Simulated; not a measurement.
# A breaking trace: apex to apex contact, between Ir (111) faces with pyramids, part 4 of 7

Aim: conductance and force as the electrodes are drawn apart.

DFT PBE, plane waves, PAW; relaxation of a junction, electrodes held but for their tips (the session's first sound run).

So far, conductance of the junction (G₀): step 3 (transmission, displacement 0 Å) 1.14; step 5 (displacement 0.3 Å) 1.01.

### Step 7. The open system, displacement 0.6 Å

This step: DFT PBE, plane waves, PAW; transmission of a junction between electrodes.

The transmission is computed for this geometry in the same way.

input.yaml reads:

```yaml
crystal:
  lattice:
    - [8.2095097296, 0.0, 0.0]
    - [4.1047548648, 7.1096439784, 0.0]
    - [0.0, 0.0, 22.8591544189]
  atoms:
    - { symbol: Ir, position: [0.722222222, 0.722222222, -2.0e-10] }
    - { symbol: Ir, position: [0.722222222, 0.055555556, -2.0e-10] }
    - { symbol: Ir, position: [0.722222222, 0.388888889, -2.0e-10] }
    - { symbol: Ir, position: [0.055555556, 0.722222222, -2.0e-10] }
    - { symbol: Ir, position: [0.0555555557, 0.0555555557, -2.0e-10] }
    - { symbol: Ir, position: [0.0555555557, 0.3888888887, -2.0e-10] }
    - { symbol: Ir, position: [0.388888889, 0.722222222, -2.0e-10] }
    - { symbol: Ir, position: [0.3888888887, 0.0555555557, -2.0e-10] }
    - { symbol: Ir, position: [0.388888889, 0.388888889, -2.0e-10] }
    - { symbol: Ir, position: [0.8333333333, 0.8333333333, 0.0977440148] }
    - { symbol: Ir, position: [0.833333333, 0.166666667, 0.0977440148] }
    - { symbol: Ir, position: [0.833333333, 0.5, 0.0977440148] }
    - { symbol: Ir, position: [0.166666667, 0.833333333, 0.0977440148] }
    - { symbol: Ir, position: [0.1666666667, 0.1666666667, 0.0977440148] }
    - { symbol: Ir, position: [0.166666667, 0.5, 0.0977440148] }
    - { symbol: Ir, position: [0.5, 0.833333333, 0.0977440148] }
    - { symbol: Ir, position: [0.5, 0.166666667, 0.0977440148] }
    - { symbol: Ir, position: [0.5, 0.5, 0.0977440148] }
    - { symbol: Ir, position: [0.9444444443, 0.9444444443, 0.1954880303] }
    - { symbol: Ir, position: [0.944444444, 0.277777778, 0.1954880303] }
    - { symbol: Ir, position: [0.9444444443, 0.6111111113, 0.1954880303] }
    - { symbol: Ir, position: [0.277777778, 0.944444444, 0.1954880303] }
    - { symbol: Ir, position: [0.277777778, 0.277777778, 0.1954880303] }
    - { symbol: Ir, position: [0.277777778, 0.611111111, 0.1954880303] }
    - { symbol: Ir, position: [0.6111111113, 0.9444444443, 0.1954880303] }
    - { symbol: Ir, position: [0.611111111, 0.277777778, 0.1954880303] }
    - { symbol: Ir, position: [0.611111111, 0.611111111, 0.1954880303] }
    - { symbol: Ir, position: [0.3967179846, 0.3967179846, 0.2879285858] }
    - { symbol: Ir, position: [0.7065640307, 0.3967179846, 0.2879285858] }
    - { symbol: Ir, position: [0.3967179846, 0.7065640307, 0.2879285858] }
    - { symbol: Ir, position: [0.5, 0.5, 0.3789742077] }
    - { symbol: Ir, position: [0.5, 0.5, 0.523281777] }
    - { symbol: Ir, position: [0.6032820154, 0.6032820154, 0.6143273988] }
    - { symbol: Ir, position: [0.2934359693, 0.6032820154, 0.6143273988] }
    - { symbol: Ir, position: [0.6032820154, 0.2934359693, 0.6143273988] }
    - { symbol: Ir, position: [0.388888889, 0.388888889, 0.7067679543] }
    - { symbol: Ir, position: [0.388888889, 0.722222222, 0.7067679543] }
    - { symbol: Ir, position: [0.3888888887, 0.0555555557, 0.7067679543] }
    - { symbol: Ir, position: [0.722222222, 0.388888889, 0.7067679543] }
    - { symbol: Ir, position: [0.722222222, 0.722222222, 0.7067679543] }
    - { symbol: Ir, position: [0.722222222, 0.055555556, 0.7067679543] }
    - { symbol: Ir, position: [0.0555555557, 0.3888888887, 0.7067679543] }
    - { symbol: Ir, position: [0.055555556, 0.722222222, 0.7067679543] }
    - { symbol: Ir, position: [0.0555555557, 0.0555555557, 0.7067679543] }
    - { symbol: Ir, position: [0.5, 0.5, 0.8045119698] }
    - { symbol: Ir, position: [0.5, 0.833333333, 0.8045119698] }
    - { symbol: Ir, position: [0.5, 0.166666667, 0.8045119698] }
    - { symbol: Ir, position: [0.833333333, 0.5, 0.8045119698] }
    - { symbol: Ir, position: [0.8333333333, 0.8333333333, 0.8045119698] }
    - { symbol: Ir, position: [0.833333333, 0.166666667, 0.8045119698] }
    - { symbol: Ir, position: [0.166666667, 0.5, 0.8045119698] }
    - { symbol: Ir, position: [0.166666667, 0.833333333, 0.8045119698] }
    - { symbol: Ir, position: [0.1666666667, 0.1666666667, 0.8045119698] }
    - { symbol: Ir, position: [0.611111111, 0.611111111, 0.9022559848] }
    - { symbol: Ir, position: [0.6111111113, 0.9444444443, 0.9022559848] }
    - { symbol: Ir, position: [0.611111111, 0.277777778, 0.9022559848] }
    - { symbol: Ir, position: [0.9444444443, 0.6111111113, 0.9022559848] }
    - { symbol: Ir, position: [0.9444444443, 0.9444444443, 0.9022559848] }
    - { symbol: Ir, position: [0.944444444, 0.277777778, 0.9022559848] }
    - { symbol: Ir, position: [0.277777778, 0.611111111, 0.9022559848] }
    - { symbol: Ir, position: [0.277777778, 0.944444444, 0.9022559848] }
    - { symbol: Ir, position: [0.277777778, 0.277777778, 0.9022559848] }
kpoints:
  mp_grid: { grid: [4, 4, 1] }
scf:
  occupations: { method: fermi_dirac, width: 0.1 }
hamiltonian:
  xc: pbe
output:
  transmission:
    leads: [[53, 0]]
    e_range: [-0.42, 0.42]
    de: 0.035
    kmesh: [4, 4]
  write_potential: true
  write_density: true
  volumetric_format: npy
```

Run with:

```bash
$ dft run input.yaml --threads 16 --pin off --max-ram 61440MiB --backend cuda --events-out ev --progress --plain --runs-dir out --max-vram 78GiB
```

Numbers of over 12 decimals in the logs are rounded to 6 here.

The program printed:

```text
[...]
Crystal: 62 atoms, lattice volume = 1334.213 Å³
Basis set: ecut = 420 eV, 26099 PW (Γ)
Bands: 633, of which v1, the nominal top of the filled ones, is band 527 counted from 1 (526 counted from 0)
Symmetry: 12 space group operations
[...]
k-points: 4 of 16
[...]
transmission: 156 of 156 steps passed
[...]
SCF converged after 11 iterations
[...]
--- Transmission ---
  basis      : 511 plane waves across, 39 finite elements along
  points     : 4, standing for a mesh of 4 x 4
  on the GPU : 4 of these points
[...]
filled         : 33.3 meV under the level at which it is neutral
    channels       : 1.325000e1 a spin
[...]
junction   : crystal 0 to crystal 0, -0.42 to 20.21 Å
    transmission   : 1.013868e0 a spin
[...]
resistance     : 7.0227e-3 Ω µm² beyond half of each lead's own
```

Elapsed: 72 s, on 1 × NVIDIA GB200 with 16 threads of Arm Neoverse V2, shared host; peak memory 5.8 GiB; 11 min of CPU time.

The conductance is 0.991 G₀. The conductance is 0.98 times that of the last run that gave one. The lead's Hamiltonian steps by 32.4 meV, which the program calls too much for a lead. The largest term of the program's error estimate is 12 %, from band edges of the leads and from resonances.

### Step 8. Relaxing the junction, displacement 0.9 Å

This step: DFT PBE, plane waves, PAW; relaxation of a junction, electrodes held but for their tips.

The electrodes are moved to a displacement of 0.9 Å, starting from the last relaxed geometry, with the added length put in thirds behind each tip atom and into one gap between the tips; the free atoms then relax.

The cell differs from the one that the last finished run ended in (c 22.859 → 23.159 Å).

input.yaml reads:

```yaml
crystal:
  lattice:
    - [8.2095097296, 0.0, 0.0]
    - [4.1047548648, 7.1096439784, 0.0]
    - [0.0, 0.0, 23.1591544189]
  atoms:
    - { symbol: Ir, position: [0.722222222, 0.722222222, 0.0] }
    - { symbol: Ir, position: [0.722222222, 0.055555556, 0.0] }
    - { symbol: Ir, position: [0.722222222, 0.388888889, 0.0] }
    - { symbol: Ir, position: [0.055555556, 0.722222222, 0.0] }
    - { symbol: Ir, position: [0.055555556, 0.055555556, 0.0] }
    - { symbol: Ir, position: [0.055555556, 0.388888889, 0.0] }
    - { symbol: Ir, position: [0.388888889, 0.722222222, 0.0] }
    - { symbol: Ir, position: [0.388888889, 0.055555556, 0.0] }
    - { symbol: Ir, position: [0.388888889, 0.388888889, 0.0] }
    - { symbol: Ir, position: [0.833333333, 0.833333333, 0.096477854] }
    - { symbol: Ir, position: [0.833333333, 0.166666667, 0.096477854] }
    - { symbol: Ir, position: [0.833333333, 0.5, 0.096477854] }
    - { symbol: Ir, position: [0.166666667, 0.833333333, 0.096477854] }
    - { symbol: Ir, position: [0.166666667, 0.166666667, 0.096477854] }
    - { symbol: Ir, position: [0.166666667, 0.5, 0.096477854] }
    - { symbol: Ir, position: [0.5, 0.833333333, 0.096477854] }
    - { symbol: Ir, position: [0.5, 0.166666667, 0.096477854] }
    - { symbol: Ir, position: [0.5, 0.5, 0.096477854] }
    - { symbol: Ir, position: [0.944444444, 0.944444444, 0.192955709] }
    - { symbol: Ir, position: [0.944444444, 0.277777778, 0.192955709] }
    - { symbol: Ir, position: [0.944444444, 0.611111111, 0.192955709] }
    - { symbol: Ir, position: [0.277777778, 0.944444444, 0.192955709] }
    - { symbol: Ir, position: [0.277777778, 0.277777778, 0.192955709] }
    - { symbol: Ir, position: [0.277777778, 0.611111111, 0.192955709] }
    - { symbol: Ir, position: [0.611111111, 0.944444444, 0.192955709] }
    - { symbol: Ir, position: [0.611111111, 0.277777778, 0.192955709] }
    - { symbol: Ir, position: [0.611111111, 0.611111111, 0.192955709] }
    - { symbol: Ir, position: [0.396717985, 0.396717985, 0.284198805] }
    - { symbol: Ir, position: [0.706564031, 0.396717985, 0.284198805] }
    - { symbol: Ir, position: [0.396717985, 0.706564031, 0.284198805] }
    - { symbol: Ir, position: [0.5, 0.5, 0.378382983] }
    - { symbol: Ir, position: [0.5, 0.5, 0.525139162] }
    - { symbol: Ir, position: [0.603282015, 0.603282015, 0.61932334] }
    - { symbol: Ir, position: [0.293435969, 0.603282015, 0.61932334] }
    - { symbol: Ir, position: [0.603282015, 0.293435969, 0.61932334] }
    - { symbol: Ir, position: [0.388888889, 0.388888889, 0.710566436] }
    - { symbol: Ir, position: [0.388888889, 0.722222222, 0.710566436] }
    - { symbol: Ir, position: [0.388888889, 0.055555556, 0.710566436] }
    - { symbol: Ir, position: [0.722222222, 0.388888889, 0.710566436] }
    - { symbol: Ir, position: [0.722222222, 0.722222222, 0.710566436] }
    - { symbol: Ir, position: [0.722222222, 0.055555556, 0.710566436] }
    - { symbol: Ir, position: [0.055555556, 0.388888889, 0.710566436] }
    - { symbol: Ir, position: [0.055555556, 0.722222222, 0.710566436] }
    - { symbol: Ir, position: [0.055555556, 0.055555556, 0.710566436] }
    - { symbol: Ir, position: [0.5, 0.5, 0.807044291] }
    - { symbol: Ir, position: [0.5, 0.833333333, 0.807044291] }
    - { symbol: Ir, position: [0.5, 0.166666667, 0.807044291] }
    - { symbol: Ir, position: [0.833333333, 0.5, 0.807044291] }
    - { symbol: Ir, position: [0.833333333, 0.833333333, 0.807044291] }
    - { symbol: Ir, position: [0.833333333, 0.166666667, 0.807044291] }
    - { symbol: Ir, position: [0.166666667, 0.5, 0.807044291] }
    - { symbol: Ir, position: [0.166666667, 0.833333333, 0.807044291] }
    - { symbol: Ir, position: [0.166666667, 0.166666667, 0.807044291] }
    - { symbol: Ir, position: [0.611111111, 0.611111111, 0.903522145] }
    - { symbol: Ir, position: [0.611111111, 0.944444444, 0.903522145] }
    - { symbol: Ir, position: [0.611111111, 0.277777778, 0.903522145] }
    - { symbol: Ir, position: [0.944444444, 0.611111111, 0.903522145] }
    - { symbol: Ir, position: [0.944444444, 0.944444444, 0.903522145] }
    - { symbol: Ir, position: [0.944444444, 0.277777778, 0.903522145] }
    - { symbol: Ir, position: [0.277777778, 0.611111111, 0.903522145] }
    - { symbol: Ir, position: [0.277777778, 0.944444444, 0.903522145] }
    - { symbol: Ir, position: [0.277777778, 0.277777778, 0.903522145] }
kpoints:
  mp_grid: { grid: [2, 2, 1] }
scf:
  occupations: { method: fermi_dirac, width: 0.1 }
hamiltonian:
  xc: pbe
relax:
  constraints:
    - { sites: [0, 1, 2, 3, 4, 5, 6, 7, 8, 9, 10, 11, 12, 13, 14, 15, 16, 17, 18, 19, 20, 21, 22, 23, 24, 25, 26, 35, 36, 37, 38, 39, 40, 41, 42, 43, 44, 45, 46, 47, 48, 49, 50, 51, 52, 53, 54, 55, 56, 57, 58, 59, 60, 61] }
  f_tol: 0.05
  max_steps: 45
```

The program printed:

```text
[...]
Crystal: 62 atoms, lattice volume = 1351.723 Å³
Basis set: ecut = 420 eV, 26495 PW (Γ), exchange–correlation on 120×120×320 points (8 copies of the dense FFT grid, shifted against one another)
Bands: 633, of which v1, the nominal top of the filled ones, is band 527 counted from 1 (526 counted from 0)
Symmetry: 12 space group operations
[...]
k-points: 2 of 4
[...]
- { symbol: Ir, position: [0.055556, 0.722222, 0.0] }
    - { symbol: Ir, position: [0.055556, 0.055556, 0.0] }
    - { symbol: Ir, position: [0.055556, 0.388889, 0.0] }
    - { symbol: Ir, position: [0.388889, 0.722222, 0.0] }
    - { symbol: Ir, position: [0.388889, 0.055556, 0.0] }
    - { symbol: Ir, position: [0.388889, 0.388889, 0.0] }
[...]
- { symbol: Ir, position: [0.944444, 0.277778, 0.903522145] }
    - { symbol: Ir, position: [0.277778, 0.611111111, 0.903522145] }
    - { symbol: Ir, position: [0.277778, 0.944444, 0.903522145] }
    - { symbol: Ir, position: [0.277778, 0.277778, 0.903522145] }
[key lines of the parts left out:]
SCF converged after 5 iterations
```

Wall time 3.2 s (1 × NVIDIA GB200 with 16 threads); peak memory 1.5 GiB.

The steps of the relaxation:

```
step  energy less that of the first step (eV)  largest force component (eV/Å)
   1                                   0.0000                          1.7171
   2                                  -0.1332                          1.4943
   3                                  -0.2358                          0.0458
   4                                  -0.2358                          0.0465
```

Forces are held to the 12 operations that the run works with; a distortion that breaks them can't arise in this run.

The atoms that moved most (Å):

```
atom      dx      dy      dz  length
Ir31   0.000   0.000  -0.134   0.134
Ir32   0.000   0.000   0.134   0.134
Ir33   0.002   0.001   0.010   0.010
Ir28  -0.002  -0.001  -0.010   0.010
Ir34  -0.002   0.001   0.010   0.010
Ir35   0.000  -0.002   0.010   0.010
Ir30   0.000   0.002  -0.010   0.010
Ir29   0.002  -0.001  -0.010   0.010
```

The largest force component on a free atom ends at 0.047 eV/Å, under the limit of 0.05. The apex atoms end 3.67 Å apart.

### Step 9. Transmission between the leads, displacement 0.9 Å

This step: DFT PBE, plane waves, PAW; transmission of a junction between electrodes.

The transmission is computed for this geometry in the same way.

input.yaml reads:

```yaml
crystal:
  lattice:
    - [8.2095097296, 0.0, 0.0]
    - [4.1047548648, 7.1096439784, 0.0]
    - [0.0, 0.0, 23.1591544189]
  atoms:
    - { symbol: Ir, position: [0.722222222, 0.722222222, 0.0] }
    - { symbol: Ir, position: [0.722222222, 0.055555556, 0.0] }
    - { symbol: Ir, position: [0.722222222, 0.388888889, 0.0] }
    - { symbol: Ir, position: [0.055555556, 0.722222222, 0.0] }
    - { symbol: Ir, position: [0.0555555557, 0.0555555557, 0.0] }
    - { symbol: Ir, position: [0.0555555557, 0.3888888887, 0.0] }
    - { symbol: Ir, position: [0.388888889, 0.722222222, 0.0] }
    - { symbol: Ir, position: [0.3888888887, 0.0555555557, 0.0] }
    - { symbol: Ir, position: [0.388888889, 0.388888889, 0.0] }
    - { symbol: Ir, position: [0.8333333333, 0.8333333333, 0.096477854] }
    - { symbol: Ir, position: [0.833333333, 0.166666667, 0.096477854] }
    - { symbol: Ir, position: [0.833333333, 0.5, 0.096477854] }
    - { symbol: Ir, position: [0.166666667, 0.833333333, 0.096477854] }
    - { symbol: Ir, position: [0.1666666667, 0.1666666667, 0.096477854] }
    - { symbol: Ir, position: [0.166666667, 0.5, 0.096477854] }
    - { symbol: Ir, position: [0.5, 0.833333333, 0.096477854] }
    - { symbol: Ir, position: [0.5, 0.166666667, 0.096477854] }
    - { symbol: Ir, position: [0.5, 0.5, 0.096477854] }
    - { symbol: Ir, position: [0.9444444443, 0.9444444443, 0.192955709] }
    - { symbol: Ir, position: [0.944444444, 0.277777778, 0.192955709] }
    - { symbol: Ir, position: [0.9444444443, 0.6111111113, 0.192955709] }
    - { symbol: Ir, position: [0.277777778, 0.944444444, 0.192955709] }
    - { symbol: Ir, position: [0.277777778, 0.277777778, 0.192955709] }
    - { symbol: Ir, position: [0.277777778, 0.611111111, 0.192955709] }
    - { symbol: Ir, position: [0.6111111113, 0.9444444443, 0.192955709] }
    - { symbol: Ir, position: [0.611111111, 0.277777778, 0.192955709] }
    - { symbol: Ir, position: [0.611111111, 0.611111111, 0.192955709] }
    - { symbol: Ir, position: [0.396575916, 0.396575916, 0.2837669034] }
    - { symbol: Ir, position: [0.706848168, 0.396575916, 0.2837669034] }
    - { symbol: Ir, position: [0.396575916, 0.706848168, 0.2837669034] }
    - { symbol: Ir, position: [0.5, 0.5, 0.3726075734] }
    - { symbol: Ir, position: [0.5, 0.5, 0.5309145716] }
    - { symbol: Ir, position: [0.603424084, 0.603424084, 0.6197552416] }
    - { symbol: Ir, position: [0.293151832, 0.603424084, 0.6197552416] }
    - { symbol: Ir, position: [0.603424084, 0.293151832, 0.6197552416] }
    - { symbol: Ir, position: [0.388888889, 0.388888889, 0.710566436] }
    - { symbol: Ir, position: [0.388888889, 0.722222222, 0.710566436] }
    - { symbol: Ir, position: [0.3888888887, 0.0555555557, 0.710566436] }
    - { symbol: Ir, position: [0.722222222, 0.388888889, 0.710566436] }
    - { symbol: Ir, position: [0.722222222, 0.722222222, 0.710566436] }
    - { symbol: Ir, position: [0.722222222, 0.055555556, 0.710566436] }
    - { symbol: Ir, position: [0.0555555557, 0.3888888887, 0.710566436] }
    - { symbol: Ir, position: [0.055555556, 0.722222222, 0.710566436] }
    - { symbol: Ir, position: [0.0555555557, 0.0555555557, 0.710566436] }
    - { symbol: Ir, position: [0.5, 0.5, 0.807044291] }
    - { symbol: Ir, position: [0.5, 0.833333333, 0.807044291] }
    - { symbol: Ir, position: [0.5, 0.166666667, 0.807044291] }
    - { symbol: Ir, position: [0.833333333, 0.5, 0.807044291] }
    - { symbol: Ir, position: [0.8333333333, 0.8333333333, 0.807044291] }
    - { symbol: Ir, position: [0.833333333, 0.166666667, 0.807044291] }
    - { symbol: Ir, position: [0.166666667, 0.5, 0.807044291] }
    - { symbol: Ir, position: [0.166666667, 0.833333333, 0.807044291] }
    - { symbol: Ir, position: [0.1666666667, 0.1666666667, 0.807044291] }
    - { symbol: Ir, position: [0.611111111, 0.611111111, 0.903522145] }
    - { symbol: Ir, position: [0.6111111113, 0.9444444443, 0.903522145] }
    - { symbol: Ir, position: [0.611111111, 0.277777778, 0.903522145] }
    - { symbol: Ir, position: [0.9444444443, 0.6111111113, 0.903522145] }
    - { symbol: Ir, position: [0.9444444443, 0.9444444443, 0.903522145] }
    - { symbol: Ir, position: [0.944444444, 0.277777778, 0.903522145] }
    - { symbol: Ir, position: [0.277777778, 0.611111111, 0.903522145] }
    - { symbol: Ir, position: [0.277777778, 0.944444444, 0.903522145] }
    - { symbol: Ir, position: [0.277777778, 0.277777778, 0.903522145] }
kpoints:
  mp_grid: { grid: [4, 4, 1] }
scf:
  occupations: { method: fermi_dirac, width: 0.1 }
hamiltonian:
  xc: pbe
output:
  transmission:
    leads: [[53, 0]]
    e_range: [-0.42, 0.42]
    de: 0.035
    kmesh: [4, 4]
  write_potential: true
  write_density: true
  volumetric_format: npy
```

The program printed:

```text
[...]
Crystal: 62 atoms, lattice volume = 1351.723 Å³
Basis set: ecut = 420 eV, 26495 PW (Γ)
Bands: 633, of which v1, the nominal top of the filled ones, is band 527 counted from 1 (526 counted from 0)
Symmetry: 12 space group operations
[...]
k-points: 4 of 16
[...]
transmission: 164 of 164 steps passed
[...]
SCF converged after 11 iterations
[...]
--- Transmission ---
  basis      : 511 plane waves across, 41 finite elements along
  points     : 4, standing for a mesh of 4 x 4
  on the GPU : 4 of these points
[...]
filled         : 34.2 meV under the level at which it is neutral
    channels       : 1.325000e1 a spin
[...]
junction   : crystal 0 to crystal 0, -0.42 to 20.51 Å
    transmission   : 9.237809e-1 a spin
[...]
resistance     : 7.6788e-3 Ω µm² beyond half of each lead's own
```

Elapsed: 74 s, on 1 × NVIDIA GB200 with 16 threads; peak memory 5.9 GiB.

Table of transmission, one spin by energy, zero at the Fermi level:

energy (eV), transmission, one spin and a bar from the least value:
```
   -0.420       0.66 #
   -0.385       0.64 
   -0.350       0.71 ##
   -0.315       0.78 #####
   -0.280       0.89 #########
   -0.245       0.92 ###########
   -0.210       0.95 ###########
   -0.175       0.95 ###########
   -0.140       0.97 ############
   -0.105       0.98 ############
   -0.070       0.98 #############
   -0.035       0.97 ############
    0.000       0.92 ##########
    0.035       0.86 ########
    0.070       0.80 ######
    0.105       0.82 #######
    0.140       0.80 ######
    0.175       0.78 #####
    0.210       1.04 ###############
    0.245       0.95 ###########
    0.280       0.97 ############
    0.315       1.00 #############
    0.350       1.17 ####################
    0.385       1.37 ###########################
    0.420       1.44 ##############################
```

The conductance is 0.913 G₀. The conductance is 0.92 times that of the last run that gave one. The lead's Hamiltonian steps by 37.4 meV, which the program calls too much for a lead. The largest term of the program's error estimate is 33 %, from the steps of its leads' Hamiltonians or their offsets.

(Continued in part 5 of 7.)

[Logs are printed without paths, hosts, clocks, repeated set-up lines and the standing remarks that a program may print on its own settings, such as how far it seeks lower states.]

[Hosts, paths, dates, database ids (printed as entryN), source tags and the programs' standing remarks are cut or masked in the printed files.]
